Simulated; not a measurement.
# Stack of 1T-CaCl2 under 1T-PtTe2, upper layer turned by 180° in a perpendicular field, part 2 of 2

What dipole does a perpendicular field induce in the stack of 1T-CaCl2 under 1T-PtTe2, upper layer turned by 180°, and does the gap follow? A positive field points along +c.

Plane-wave DFT, PBE-D3(BJ), built-in PAW.

So far. Step 2 (Relaxing the slab): The lattice constant a goes from 3.891 to 4.004 Å.

### 3. Single point, field 0, start network

A sawtooth potential applies the field, turning back in the middle of the vacuum. With the dipole correction the typed value is the field outside the slab. The induced dipole is small, so the SCF threshold is tight.

The cell differs from the one that the last finished run ended in (c 48.796 → 26.827 Å).

Contents of input.yaml:

```yaml
crystal:
  lattice:
    - [4.0043825747, 0.0, 0.0]
    - [-2.0021912874, 3.4678970362, 0.0]
    - [0.0, 0.0, 26.8268003949]
  atoms:
    - { symbol: Cl, position: [0.6666666667, 0.3333333333, 0.3354854052] }
    - { symbol: Ca, position: [0.0, 0.0, 0.3895546445] }
    - { symbol: Cl, position: [0.3333333333, 0.6666666667, 0.4432246144] }
    - { symbol: Te, position: [0.6666666667, 0.3333333333, 0.5609466517] }
    - { symbol: Pt, position: [0.3333333333, 0.6666666667, 0.6126146288] }
    - { symbol: Te, position: [0.0, 0.0, 0.6645145948] }
kpoints:
  mp_grid: { grid: [12, 12, 1] }
  band_path:
    path: [[0, 0, 0], [0.5, 0, 0], [0.33333333, 0.33333333, 0], [0, 0, 0]]
    npoints: 16
hamiltonian:
  xc: pbe
  dispersion: d3bj
scf:
  occupations: { method: fermi_dirac, width: 0.02585 }
  convergence: { dr2_threshold: 1.0e-10 }
efield:
  axis: 3
  dipole_correction: true
  ramp_position: 0.97
  ramp_width: 0.06
  amplitude: 0
output:
  dos: { projected: true, e_range: [-6, 5] }
  write_potential: true
  write_density: true
  volumetric_format: npy
  elf: true
```

On the command line:

```console
$ dft run input.yaml --threads 2 --pin off --max-ram 3072MiB --backend cpu --events-out ev --progress --plain --runs-dir out
```

Numbers of over 12 decimals in the logs are rounded to 6 here.

The log of the run:

```text
[...]
Crystal: 6 atoms, lattice volume = 372.538 Å³
Basis set: ecut = 420 eV, 7337 PW (Γ)
Bands: 45, of which v1, the nominal top of the filled ones, is band 37 counted from 1 (36 counted from 0)
Symmetry: 6 space group operations
[...]
k-points: 19 of 144 (time reversal used)
[...]
SCF iter   1: F=—  HF=-30468.763564 eV  |F-HF|=—  |Δ(HF+E_count)|=         —  Δρ=1.58e-3  dr2=3.89e-2  ethr=1.77e-3  p=0.033 e·Å  D=1.60e-2 V/Å  ΔV_dip=-0.43 eV  dr2_dipole=1.42e-2  V_vac-E_F(+/−)=4.36/4.79 eV  ⟨swp⟩=14.4  Hψ=5085  notcnv=0  defer=3
efield: sawtooth ramp at fractional position 0.9700 (set: `efield.ramp_position`, or a place that a band, a saddle search or an elastic batch's reference lends), width 0.0600; the density the first Hamiltonian is built on has a dipole p = 0.033 e·Å; the dipole correction subtracts the counter field D = 1.60e-2 V/Å, which shifts the + side's vacuum level by -0.43 eV against the − side's; the planar-averaged density in the ramp window peaks in size at 8.9e-6 e/Å³
[...]
SCF iter   2: F=—  HF=-30468.765354 eV  |F-HF|=—  |Δ(HF+E_count)|=   1.79e-3  Δρ=1.47e-3  dr2=7.91e-2  ethr=5.26e-5  p=-0.012 e·Å  D=-5.72e-3 V/Å  ΔV_dip=0.15 eV  dr2_dipole=9.95e-3  V_vac-E_F(+/−)=4.53/4.37 eV  ⟨swp⟩=3.6  Hψ=1544  notcnv=0  defer=43
[...]
SCF iter  13: F=-30468.758134 eV  HF=-30468.758134 eV  |F-HF|=7.28e-12  |Δ(HF+E_count)|=  6.55e-11  Δρ=2.30e-8  dr2=4.38e-12  ethr=1.00e-12  p=-0.009 e·Å  D=-4.51e-3 V/Å  ΔV_dip=0.12 eV  dr2_dipole=5.47e-13  V_vac-E_F(+/−)=4.39/4.27 eV  ⟨swp⟩=1.9  Hψ=1822  notcnv=0
SCF 1 converged in 13 iterations: F = -30468.758134 eV  dr2 = 4.38e-12
[...]
NSCF: frozen V_eff on 49 k-points
efield: sawtooth ramp at fractional position 0.9700 (kept from the solve that this one continues, or follows in the run), width 0.0600; the density the first Hamiltonian is built on has a dipole p = -0.009 e·Å; the dipole correction subtracts the counter field D = -4.51e-3 V/Å, which shifts the + side's vacuum level by +0.12 eV against the − side's; the planar-averaged density in the ramp window peaks in size at 3.4e-6 e/Å³
[...]
SCF converged after 13 iterations
Free energy (F): -30468.758134 eV
[...]
Internal energy: -30468.758134 eV  (E = F + TS)
E sigma→0 (E₀):  -30468.758134 eV
Entropy (-TS):   -0.000000 eV (-0.000 meV/atom)
Fermi energy:    1.395912 eV
Dipole field:    D = -0.004513 V/Å  (p = -0.009290 e·Å, saw-weighted, corrected)
Work function:   Φ+ = 4.3870 eV   Φ− = 4.2660 eV
Levels:          The Fermi level and band energies are counted from a zero that moves with the ramp; work functions are not
[...]
--- Band table (eV; the first three rows and the last of 19) ---
  k-point 0: bands = [... 33 lower, -0.8606, 0.4563, 1.0243, 1.0243, 3.3764, 3.3764, 3.8322, 3.9447, ... 4 higher]
  k-point 1: bands = [... 33 lower, -1.0072, 0.5556, 0.7933, 0.9611, 2.8451, 3.2624, 3.8451, 4.0203, ... 4 higher]
  k-point 2: bands = [... 33 lower, -1.3855, 0.3091, 0.7273, 0.7940, 2.0332, 3.0803, 3.6593, 4.2438, ... 4 higher]
  k-point 18: bands = [... 33 lower, -2.0675, -1.4240, -0.6428, -0.6392, 2.0764, 2.0841, 4.2620, 4.3744, ... 4 higher]
```

Wall time 37 s (2 threads of Intel Xeon at 2.70GHz, shared host); peak memory 0.91 GiB; 73 s of CPU time.

Numbers from this step:

| Item | Value |
| --- | --- |
| dipole along the normal | -0.009290 e·Å |
| gap along the path | 0.7671 eV |
| smallest direct gap along the path | 1.098 eV |
| step between the vacuum levels | 0.1211 eV |
| ionisation energy, upper face | 4.759 eV |
| electron affinity, upper face | 3.992 eV |
| ionisation energy, lower face | 4.638 eV |
| gap, the smaller of path and mesh | 0.7671 eV |

Running mean over a fixed 2.5 Å (it still follows the layers) of the planar mean; the ramp of the sawtooth is left out. Table of electron's electrostatic potential energy less the Fermi level by z:

```tsv
z (Å)	electron's electrostatic potential energy less the Fermi level (eV)
4	4.27
5	4.27
6	4.25
7	3.92
8	0.771
9	-3.15
10	-6.33
11	-6.33
12	-2.76
13	0.335
14	1.14
15	-2.92
16	-6.67
17	-6.41
18	-2.17
19	1.67
20	3.75
21	4.34
22	4.38
23	4.39
```

The density of states has structure finer than the step of the table below, so its rows give means over 0.25 eV, whole bins alone (the curve runs from -6 to 2.38 eV). Peaks (eV: height): -5.390: 45.4, -5.310: 33.7, -5.260: 17.5, -5.010: 37.3, -4.840: 26.9, -4.400: 15.8, -4.130: 25.7.

Density of states against energy, zero at the Fermi level of the run, which the smearing sets inside the gap; means over each step:

```tsv
energy (eV)	density of states (states/eV a cell)
-5.75	7.07
-5.50	10.0
-5.25	12.5
-5.00	11.0
-4.75	13.9
-4.50	11.1
-4.25	8.20
-4.00	9.09
-3.75	3.39
-3.50	1.45
-3.25	5.33
-3.00	2.81
-2.75	1.94
-2.50	1.23
-2.25	3.30
-2.00	3.17
-1.75	2.95
-1.50	2.31
-1.25	2.02
-1.00	2.17
-0.75	2.05
-0.50	1.76
-0.25	0.00939
0.00	0
0.25	8.4e-4
0.50	2.39
0.75	3.16
1.00	2.34
1.25	4.27
1.50	2.74
1.75	1.99
2.00	2.33
2.25	3.16
```

Projected DOS per atom over height of the atomic layer and energy from the Fermi level. Layers: Cl Ca Cl Te Pt Te from below.

Ten even steps from '_' (0.00 states/eV) to '@' (4.97 states/eV), each cell a mean:
```
____________
____________
______::..::
______....::
______::..::
____________
____________
______..__..
______..__..
______..__..
______......
______::::::
______......
______......
________##__
________::__
..__....##..
##__++..++..
@@__@@__::..
==__==::**::
++__**..++..
::__--....__
```
Columns: height of the atomic layer (Å) from 9 to 17.8 (not evenly spaced); rows upwards: energy from the Fermi level (eV) from -5.96 to 2.32.

The electronic bands at the labelled points (eV, zero at the Fermi level of the run, which the smearing sets inside the gap):

```tsv
point	band 34	band 35	band 36	band 37	band 38	band 39	band 40	band 41
Γ	-2.26	-0.94	-0.37	-0.37	1.98	1.98	2.44	2.55
halfway	-3.09	-1.61	-1.10	-0.83	0.48	1.61	2.06	3.14
M	-3.27	-2.94	-2.44	-2.01	1.32	1.70	1.70	2.77
halfway	-3.35	-3.15	-1.98	-1.96	0.82	1.15	2.11	3.30
K	-3.46	-2.82	-2.04	-2.04	0.68	0.69	2.87	2.98
halfway	-3.21	-1.72	-1.70	-0.70	0.67	0.99	2.33	2.63
Γ	-2.26	-0.94	-0.37	-0.37	1.98	1.98	2.44	2.55
```

Electrostatic potential energy in the ca plane at fractional y = 0.000, with atoms of Ca and Te within 0.2 Å of it. With pseudopotentials it is smooth inside the atoms' cores, unlike the true potential.

Ten even steps from '0' (-25 eV) to '9' (6 eV), each cell a mean:
```
99999999999999999999861000168999999999998629
99999999999999999999874000478999999999999733
99999999999999999999887545788999999988898874
99999999999999999999888777888999999887888888
99999999999999999999888888888999998776777788
99999999999999999998888888888899998766777789
99999999999999999999888888888999999877777888
99999999999999999999887767788999999888888886
99999999999999999999875313578999999999999852
99999999999999999999862000268999999999998626
99999999999999999999850000158999999999998539
```
Columns run along c (16.0 Å, from fractional 0.06 to 0.66 of the cell; values clipped at the 3rd and 97th percentile), rows up along a (4.0 Å). Atoms in or near the plane, at fractional coordinates: Ca at (0.39, 0.00).

ELF in the ca plane at fractional y = 0.000, with atoms of Ca and Te within 0.2 Å of it. It is the smooth field of the valence electrons, not physical close to the nuclei.

Ten even steps from '0' (0.00) to '9' (0.85), each cell a mean:
```
00000000000499997100000000000134300268986310
00000000000169983000000001111135533579975210
00000002343113321243100134433235655688753100
00000024677510014676200356665333455554310000
00000135788741037887300477676433332210000000
00000136788851037887300477676433322100000000
00000125788730025886300366665433344332100000
00000013565301102464100245554334566677531000
00000001121037751121000012222235555679864200
00000000000289995000000000000135421369986310
00000000000599997100000000000134300158996410
```
Columns run along c (16.0 Å, from fractional 0.20 to 0.80 of the cell), rows up along a (4.0 Å). Atoms in or near the plane, at fractional coordinates: Ca at (0.39, 0.00), Te at (0.66, 0.00).

Valence density in the ca plane at fractional y = 0.000, with atoms of Ca and Te within 0.2 Å of it. It is the smooth field of the valence electrons, not physical close to the nuclei.

Values in units of 1e0 e/Å³, 6 rows by 16 columns, each cell a mean:
```
0.0 0.1 2.3 2.2 0.1 0.0 0.0 0.0 0.1 1.5 5.9 0.4 0.0 0.0 0.0 0.0
0.0 0.1 0.2 0.2 0.1 0.0 0.1 0.2 0.2 0.4 0.5 0.1 0.0 0.0 0.0 0.0
0.1 0.2 0.1 0.1 0.2 0.1 0.1 0.4 0.4 0.3 0.1 0.0 0.0 0.0 0.0 0.0
0.1 0.2 0.1 0.1 0.2 0.1 0.1 0.3 0.4 0.3 0.1 0.0 0.0 0.0 0.0 0.0
0.0 0.1 0.5 0.5 0.1 0.0 0.0 0.1 0.2 0.5 1.0 0.2 0.0 0.0 0.0 0.0
0.0 0.1 3.1 2.9 0.1 0.0 0.0 0.0 0.1 2.2 8.8 0.5 0.0 0.0 0.0 0.0
```
Columns run along c (16.0 Å, from fractional 0.29 to 0.88 of the cell), rows up along a (4.0 Å). Atoms in or near the plane, at fractional coordinates: Ca at (0.39, 0.00), Te at (0.66, 0.00).

The gap is 0.77 eV, with the valence edge 4.76 eV and the conduction edge 3.99 eV under the upper vacuum level. Spin-orbit coupling, left out in this run, matters for the bands of elements this heavy.

### 4. Single point, field 0.1 V/Å

Edit input.yaml of step 3 so:

```diff
@@ -26,7 +26,6 @@
   dipole_correction: true
-  ramp_position: 0.97
-  ramp_width: 0.06
-  amplitude: 0
+  ramp_position: 0.9657
+  ramp_width: 0.082
+  amplitude: 0.1
 output:
-  dos: { projected: true, e_range: [-6, 5] }
   write_potential: true
@@ -34,2 +33 @@
   volumetric_format: npy
-  elf: true
```

The log of the run:

```text
[...]
Crystal: 6 atoms, lattice volume = 372.538 Å³
Basis set: ecut = 420 eV, 7337 PW (Γ)
Bands: 45, of which v1, the nominal top of the filled ones, is band 37 counted from 1 (36 counted from 0)
Symmetry: 6 space group operations
[...]
k-points: 19 of 144 (time reversal used)
[...]
k-point 0: bands = [... 33 lower, -0.7720, 0.5434, 1.1128, 1.1128, 3.4644, 3.4644, 3.7487, 3.8845, ... 4 higher]
  k-point 1: bands = [... 33 lower, -0.9189, 0.6456, 0.8796, 1.0496, 2.9332, 3.3507, 3.7821, 3.9367, ... 4 higher]
  k-point 2: bands = [... 33 lower, -1.2973, 0.3992, 0.8158, 0.8813, 2.1215, 3.1686, 3.5983, 4.1833, ... 4 higher]
  k-point 18: bands = [... 33 lower, -1.9792, -1.3383, -0.5548, -0.5504, 2.1619, 2.1748, 4.2026, 4.3135, ... 4 higher]
[key lines of the parts left out:]
SCF converged after 14 iterations
Free energy (F): -30468.760701 eV
Fermi energy:    1.484300 eV
Dipole field:    D = 0.029448 V/Å  (p = 0.060628 e·Å, saw-weighted, corrected)
```

It took 35 s on 2 threads; peak memory 0.81 GiB.

The dipole is 0.0606 e·Å, 0.0699 e·Å from its value without field, and the gap 0.767 eV.

### 5. Atoms held, field -0.1 V/Å

Edit input.yaml of step 4 so:

```diff
@@ -28,3 +28,3 @@
   ramp_width: 0.082
-  amplitude: 0.1
+  amplitude: -0.1
 output:
```

The log of the run:

```text
[...]
Crystal: 6 atoms, lattice volume = 372.538 Å³
Basis set: ecut = 420 eV, 7337 PW (Γ)
Bands: 45, of which v1, the nominal top of the filled ones, is band 37 counted from 1 (36 counted from 0)
Symmetry: 6 space group operations
[...]
k-points: 19 of 144 (time reversal used)
[...]
k-point 0: bands = [... 33 lower, -0.9522, 0.3665, 0.9329, 0.9329, 3.2853, 3.2853, 3.9022, 4.0028, ... 4 higher]
  k-point 1: bands = [... 33 lower, -1.0984, 0.4623, 0.7046, 0.8697, 2.7539, 3.1713, 3.9041, 4.0827, ... 4 higher]
  k-point 2: bands = [... 33 lower, -1.4764, 0.2157, 0.6359, 0.7042, 1.9420, 2.9890, 3.7175, 4.3021, ... 4 higher]
  k-point 18: bands = [... 33 lower, -2.1586, -1.5122, -0.7380, -0.7264, 1.9879, 1.9905, 4.3187, 4.4324, ... 4 higher]
[key lines of the parts left out:]
SCF converged after 14 iterations
Free energy (F): -30468.762562 eV
Fermi energy:    1.304598 eV
Dipole field:    D = -0.038507 V/Å  (p = -0.079277 e·Å, saw-weighted, corrected)
```

Run time: 38 s. Hardware: 2 threads; peak memory 0.8 GiB.

The dipole is -0.0793 e·Å, -0.0700 e·Å from its value without field, and the gap 0.767 eV.

### 6. Response, atoms held

This step: plane-wave DFT, PBE-D3(BJ), built-in PAW; response to a field along the normal, atoms held.

The dipoles give the slope, and the difference of two potentials shows where the field is screened.

Numbers from this step:

- equivalent conductor thickness p/(ε₀AE): 9.115 Å
- distance between the outer atoms: 8.827 Å

Table of dipole of the cell by applied field:

```tsv
applied field (V/Å)	dipole of the cell (e·Å)
-0.1000	-0.0793
0.0000	-0.00929
0.1000	0.0606
```

Local field over the applied field, running mean. From the potentials at -0.1 and 0.1 V/Å; running mean over 2.8 Å. The local field over applied field by z:

```tsv
z (Å)	local field over applied field
4.5	1.000
5.0	0.998
5.5	0.995
6.0	0.982
6.5	0.946
7.0	0.866
7.5	0.742
8.0	0.604
8.5	0.477
9.0	0.377
9.5	0.311
10.0	0.281
10.5	0.274
11.0	0.282
11.5	0.308
12.0	0.346
12.5	0.377
13.0	0.386
13.5	0.370
14.0	0.320
14.5	0.232
15.0	0.132
15.5	0.0564
16.0	0.0182
16.5	0.00776
17.0	0.0229
17.5	0.0662
18.0	0.155
18.5	0.286
19.0	0.442
19.5	0.601
20.0	0.750
20.5	0.867
21.0	0.939
21.5	0.974
22.0	0.989
22.5	0.996
```

Electrons, planar mean, per unit field. The induced electron density by z:

z (Å), induced electron density (e/Å³ per V/Å) and a bar from the least value:
```
      4.5    0.00000 ###############
      5.0    0.00000 ###############
      5.5    0.00002 ###############
      6.0    0.00006 ###############
      6.5    0.00019 ################
      7.0    0.00060 ##################
      7.5    0.00165 #######################
      8.0    0.00319 ##############################
      8.5    0.00246 ###########################
      9.0    0.00056 #################
      9.5   -0.00061 ############
     10.0   -0.00094 ##########
     10.5    0.00014 ################
     11.0    0.00105 ####################
     11.5    0.00036 #################
     12.0   -0.00078 ###########
     12.5   -0.00222 ####
     13.0   -0.00122 #########
     13.5    0.00132 #####################
     14.0    0.00254 ###########################
     14.5    0.00147 ######################
     15.0    0.00094 ###################
     15.5    0.00021 ################
     16.0    0.00003 ###############
     16.5   -0.00003 ###############
     17.0   -0.00001 ###############
     17.5   -0.00035 #############
     18.0   -0.00101 ##########
     18.5   -0.00160 #######
     19.0   -0.00311 
     19.5   -0.00252 ###
     20.0   -0.00136 ########
     20.5   -0.00063 ############
     21.0   -0.00027 ##############
     21.5   -0.00011 ##############
     22.0   -0.00004 ###############
     22.5   -0.00002 ###############
```

The smaller of the gaps on the path and on the k-mesh, counted as 0 under 0.03 eV. The gap stays at 0.767 eV for applied field from -0.1 to 0.1 V/Å.

By hand: between -0.1 and 0.1 V/Å the dipole changes by 0.1399 e·Å, a slope of 0.6995 e·Å²/V. A perfect conductor of thickness t has p = ε₀AEt, so t = 180.95 × 0.6995 / 13.887 = 9.12 Å (e/ε₀ = 180.95 V·Å, A in Å²).

The induced dipole is that of a conductor 9.12 Å thick.

### 7. Summary of results

| Property | Result |
| --- | --- |
| gap without field | 0.767 eV |
| ionisation energy, upper face | 4.76 eV |
| electron affinity, upper face | 3.99 eV |
| step between the vacuum levels | 0.121 eV |
| equivalent conductor thickness, atoms held | 9.12 Å |

In words: The induced dipole equals that of a perfect conductor 9.12 Å thick, while the outer atoms lie 8.83 Å apart; an out-of-plane ε follows only once a thickness t is chosen, by 1 − 1/ε = 9.12 Å / t. The two faces differ: the vacuum level above lies 0.12 eV higher than the one below. The gap stays within 0.01 eV of 0.77 eV over the fields run, up to 0.1 V/Å in size. Semilocal functionals give gaps that are too small, and excitons are not included. Spin-orbit coupling is left out, which matters for the bands of elements this heavy.

[Logs are printed without paths, hosts, clocks, repeated set-up lines and the standing remarks that a program may print on its own settings, such as how far it seeks lower states.]

[Hosts, paths, dates, database ids (printed as entryN), source tags and the programs' standing remarks are cut or masked in the printed files.]

[Maps of the electrostatic potential energy from the program leave out the sawtooth potential of an applied field or a dipole correction, so their vacuum need not be flat; planar profiles and work functions include it.]
